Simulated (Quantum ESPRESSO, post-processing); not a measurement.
# Complex bands of SrTiO3 (cubic perovskite type) under compression and tension, part 5 of 5

How does squeezing or stretching SrTiO3 (cubic perovskite type) change its quality as a tunnel barrier?

Quantum ESPRESSO 7.5; plane-wave DFT, PBE, GBRV ultrasoft pseudopotentials.

So far. Step 6 (Self-consistent run, a = 3.822 Å): The run needed 12 iterations to bring the estimated error under 1e-09 Ry.

## (18) Ground state, a = 4.176 Å

The input, a8.scf.in:

```
&control
  prefix = 'a8.scf'
  outdir = './out'
  pseudo_dir = './pseudo'
  calculation = 'scf'
  tprnfor = .true.
/
&system
  ibrav = 0
  nat = 5
  ntyp = 3
  ecutwfc = 40
  ecutrho = 200
  occupations = 'fixed'
  nbnd = 24
/
&electrons
  conv_thr = 1e-09
  mixing_beta = 0.6
  electron_maxstep = 120
/
ATOMIC_SPECIES
  Sr  87.6200  sr_pbe_v1.uspp.F.UPF
  O   15.9990  o_pbe_v1.2.uspp.F.UPF
  Ti  47.8670  ti_pbe_v1.4.uspp.F.UPF
CELL_PARAMETERS angstrom
  4.17600000000000 0.00000000000000 0.00000000000000
  0.00000000000000 4.17600000000000 0.00000000000000
  0.00000000000000 0.00000000000000 4.17600000000000
ATOMIC_POSITIONS crystal
  Sr  0.000000000000 0.000000000000 0.000000000000
  O   0.500000000000 0.500000000000 0.000000000000
  Ti  0.500000000000 0.500000000000 0.500000000000
  O   0.500000000000 0.000000000000 0.500000000000
  O   0.000000000000 0.500000000000 0.500000000000
K_POINTS automatic
  6 6 6 0 0 0
```

Run with:

```bash
> OMP_NUM_THREADS=1 mpirun -n 4 pw.x -nk 4 -in a8.scf.in > a8.scf.out
```

Log:

```text
[banner, memory and clock lines left out]
Program PWSCF v.7.5 starts
[...]
Message from routine setup:
[...]
number of electrons       =        40.00
     number of Kohn-Sham states=           24
     kinetic-energy cutoff     =      40.0000  Ry
     charge density cutoff     =     200.0000  Ry
[...]
number of k points=    20
[...]
Dense  grid:    23583 G-vectors     FFT dimensions: (  36,  36,  36)
[...]
negative rho (up, down):  6.710E-02 0.000E+00
     Starting wfcs are   35 randomized atomic wfcs
[...]
negative rho (up, down):  6.571E-02 0.000E+00
[...]
estimated scf accuracy    <       1.03034375 Ry
[...]
negative rho (up, down):  6.523E-02 0.000E+00
[...]
estimated scf accuracy    <      20.00472958 Ry
[...]
negative rho (up, down):  6.635E-02 0.000E+00
[...]
estimated scf accuracy    <       0.31040601 Ry
[...]
negative rho (up, down):  6.722E-02 0.000E+00
[...]
estimated scf accuracy    <       0.15801023 Ry
[...]
negative rho (up, down):  6.750E-02 0.000E+00
[...]
estimated scf accuracy    <       0.03616596 Ry
[...]
negative rho (up, down):  6.753E-02 0.000E+00
[...]
estimated scf accuracy    <       0.00346078 Ry
[...]
negative rho (up, down):  6.756E-02 0.000E+00
[...]
estimated scf accuracy    <       0.00003864 Ry
[...]
negative rho (up, down):  6.757E-02 0.000E+00
[...]
estimated scf accuracy    <       0.00030062 Ry
[...]
negative rho (up, down):  6.757E-02 0.000E+00
[...]
estimated scf accuracy    <       0.00000609 Ry
[...]
negative rho (up, down):  6.757E-02 0.000E+00
[...]
estimated scf accuracy    <       0.00000277 Ry
[...]
negative rho (up, down):  6.758E-02 0.000E+00
[...]
estimated scf accuracy    <       0.00000162 Ry
[...]
negative rho (up, down):  6.758E-02 0.000E+00
[...]
estimated scf accuracy    <       0.00000020 Ry
[...]
negative rho (up, down):  6.758E-02 0.000E+00
[...]
estimated scf accuracy    <       0.00000002 Ry
[...]
negative rho (up, down):  6.758E-02 0.000E+00
[...]
estimated scf accuracy    <          2.9E-09 Ry
[...]
negative rho (up, down):  6.757E-02 0.000E+00
[...]
estimated scf accuracy    <          1.1E-09 Ry
[...]
negative rho (up, down):  6.757E-02 0.000E+00
[...]
highest occupied, lowest unoccupied level (ev):     7.4796    8.9621
!    total energy              =    -286.95009969 Ry
     estimated scf accuracy    <          3.4E-11 Ry
[...]
one-electron contribution =     -97.02438728 Ry
     hartree contribution      =      66.70884044 Ry
     xc contribution           =     -57.91830885 Ry
     ewald contribution        =    -198.71624400 Ry
     convergence has been achieved in  16 iterations
     negative rho (up, down):  6.757E-02 0.000E+00
[...]
Total force =     0.000000     Total SCF correction =     0.000000
[...]
```

Elapsed: 9.2 s, on 4 MPI ranks of Intel Xeon at 2.70GHz, shared host; peak memory 0.34 GiB.

This step gave:

| Item | Value |
| --- | --- |
| free energy | -3904.1550 eV |
| valence top, on the run's zero | 7.480 eV |
| conduction bottom, on the run's zero | 8.962 eV |
| gap by band count | 1.483 eV |

## (19) Complex bands with pwcond.x, a = 4.176 Å

The input, a8.cbs.in:

```
&inputcond
  outdir = './out'
  prefixl = 'a8.scf'
  band_file = 'a8.cbs'
  ikind = 0
  ewind = 4.0
  epsproj = 1e-05
  nz1 = 7
  energy0 = 4.5
  denergy = -0.1
/
3
  0.00000000 0.00000000 1.00000000
  0.50000000 0.00000000 1.00000000
  0.50000000 0.50000000 1.00000000
56
```

Run with:

```bash
> OMP_NUM_THREADS=1 mpirun -n 4 pwcond.x -in a8.cbs.in > a8.cbs.out
```

Log:

```text
[banner, memory and clock lines left out]
Program PWCOND v.7.5 starts
[citation notice left out]

[...]
./out/a8.scf.save/

[...]
negative rho (up, down):  6.757E-02 0.000E+00
     Reading collected, re-writing distributed wavefunctions

===== INPUT FILE containing the left lead =====

     GEOMETRY:

     lattice parameter (alat)  =       7.8915  a.u.
     the volume                =     491.4486 (a.u.)^3
     the cross section         =      62.2757 (a.u.)^2
     l of the unit cell        =       1.0000 (alat)
[...]
Right moving states:
   k1(2pi/a)   k2(2pi/a)   E-Ef (eV)
   0.1558832  -0.0000000  -0.9000000
   0.1558832  -0.0000000  -0.9000000
 Left moving states:
   k1(2pi/a)   k2(2pi/a)   E-Ef (eV)
  -0.1558831  -0.0000000  -0.9000000
  -0.1558831  -0.0000000  -0.9000000

---  E-Ef =   -1.0000000  k =    0.5000000   0.5000000
---  ie =         56  ik =          3
 Nchannels of the left tip =            2
 Right moving states:
   k1(2pi/a)   k2(2pi/a)   E-Ef (eV)
   0.1311209  -0.0000000  -1.0000000
   0.1311209  -0.0000000  -1.0000000
 Left moving states:
   k1(2pi/a)   k2(2pi/a)   E-Ef (eV)
  -0.1311209  -0.0000000  -1.0000000
  -0.1311209  -0.0000000  -1.0000000

[...]
```

Elapsed: 3.9 min, on 4 MPI ranks; peak memory 0.33 GiB; 15 min of CPU time.

This step gave:

```
peak of the smallest κ at the zone centre : 0.233 Å⁻¹
peak of the smallest κ at (1/2, 0)        : 0.27 Å⁻¹
peak of the smallest κ at (1/2, 1/2)      : 0.313 Å⁻¹
```

K across = (0, 0) in the cell's reciprocal vectors; values within 0.0025 1/Å of each other count once, columns are sorted by size at each energy, a dash where no further value was kept. Im kz of the slowest decaying states against energy, zero at the highest filled level of the SCF mesh:

```csv
energy (eV),decay 1 (Å⁻¹),decay 2 (Å⁻¹),decay 3 (Å⁻¹)
-1.00,0.469,0.593,0.908
-0.70,0.166,0.194,0.235
-0.50,0.322,0.33,0.5
-0.20,0.123,0.201,0.398
0.00,0.164,0.238,0.431
0.30,0.201,0.257,0.466
0.60,0.223,0.252,0.49
0.80,0.233,0.238,0.501
1.10,0.196,0.241,0.512
1.40,0.099,0.243,0.423
1.60,0.21,0.24,0.497
1.90,0.231,0.482,0.517
2.10,0.22,0.47,0.514
2.40,0.195,0.449,0.506
2.70,0.153,0.424,0.493
2.90,0.105,0.405,0.482
3.20,0.26,0.371,0.468
3.50,0.333,0.343,0.443
3.70,0.303,0.385,0.424
4.00,0.252,0.391,0.436
4.20,0.21,0.364,0.41
4.50,0.121,0.315,0.347
```

## (20) The series side by side

Energy, gap and decay by lattice constant:

```csv
a (Å),energy over the lowest (eV a cell),gap on the mesh (eV),slowest κ at mid-gap (1/Å),at k across,peak of κ at the zone centre (1/Å)
3.704,1.277,2.16,0.249,the zone centre,0.250
3.763,0.678,2.09,0.248,the zone centre,0.249
3.822,0.284,2.01,0.250,the zone centre,0.250
3.881,0.066,1.92,0.248,the zone centre,0.250
3.940,0.000,1.84,0.245,the zone centre,0.245
3.999,0.065,1.75,0.243,the zone centre,0.244
4.058,0.241,1.66,0.239,the zone centre,0.243
4.117,0.514,1.57,0.235,the zone centre,0.236
4.176,0.867,1.48,0.231,the zone centre,0.233
```

## (21) A check by hand

Through 10 Å of barrier T ∝ exp(−2κd) is exp(−20 × 0.249) = 0.0069 at a = 3.704 Å and exp(−20 × 0.231) = 0.0099 at 4.176 Å, interfaces aside.

## (22) What came out

| Property | Result |
| --- | --- |
| lattice constant of least energy | 3.939 Å |
| at a = 3.704 Å: gap, slowest decay at mid-gap | 2.16 eV, 0.249 1/Å |
| at a = 3.763 Å: gap, slowest decay at mid-gap | 2.09 eV, 0.248 1/Å |
| at a = 3.822 Å: gap, slowest decay at mid-gap | 2.01 eV, 0.250 1/Å |
| at a = 3.881 Å: gap, slowest decay at mid-gap | 1.92 eV, 0.248 1/Å |
| at a = 3.940 Å: gap, slowest decay at mid-gap | 1.84 eV, 0.245 1/Å |
| at a = 3.999 Å: gap, slowest decay at mid-gap | 1.75 eV, 0.243 1/Å |
| at a = 4.058 Å: gap, slowest decay at mid-gap | 1.66 eV, 0.239 1/Å |
| at a = 4.117 Å: gap, slowest decay at mid-gap | 1.57 eV, 0.235 1/Å |
| at a = 4.176 Å: gap, slowest decay at mid-gap | 1.48 eV, 0.231 1/Å |

What this shows: At a = 3.940 Å, the point nearest the energy minimum, the gap is 1.84 eV and the slowest state decays with κ = 0.245 1/Å at mid-gap (PBE, GBRV ultrasoft). A third-order Birch-Murnaghan fit puts the least energy at a = 3.939 Å. As the lattice grows from 3.70 to 4.18 Å the gap falls (2.16 to 1.48 eV) and the slowest decay at mid-gap changes direction (0.249 to 0.231 1/Å). Of the three points across the current, the slowest decay belongs to the zone centre throughout. In a two-band model κ at mid-gap is 0.5123 √(m* E_g/4) with m* in electron masses; the values here ask for m* of 0.44 to 0.55, while κ/E_g runs from 0.115 to 0.156 1/(Å eV). κ at mid-gap is interpolated between grid points. Where the gap is indirect this mass is a fitting number, not a band mass. The cubic structure is imposed; its stability was not tested, and many such compounds tilt or take other structures. Only three points across the current were solved, and the gap is that of the SCF mesh. A semilocal gap is too small, and so are decay constants deep inside it. Spin-orbit coupling is left out; depending on the atoms that carry the levels of interest, it can split and shift them by tens to hundreds of meV.

[Logs are printed without paths, hosts, clocks, repeated set-up lines and the standing remarks that a program may print on its own settings, such as how far it seeks lower states.]

[Hosts, paths, dates, database ids (printed as entryN), source tags and the programs' standing remarks are cut or masked in the printed files.]

[Maps of the electrostatic potential energy from the unnamed code leave out the sawtooth potential of an applied field or a dipole correction, so their vacuum need not be flat; planar profiles and work functions include it.]
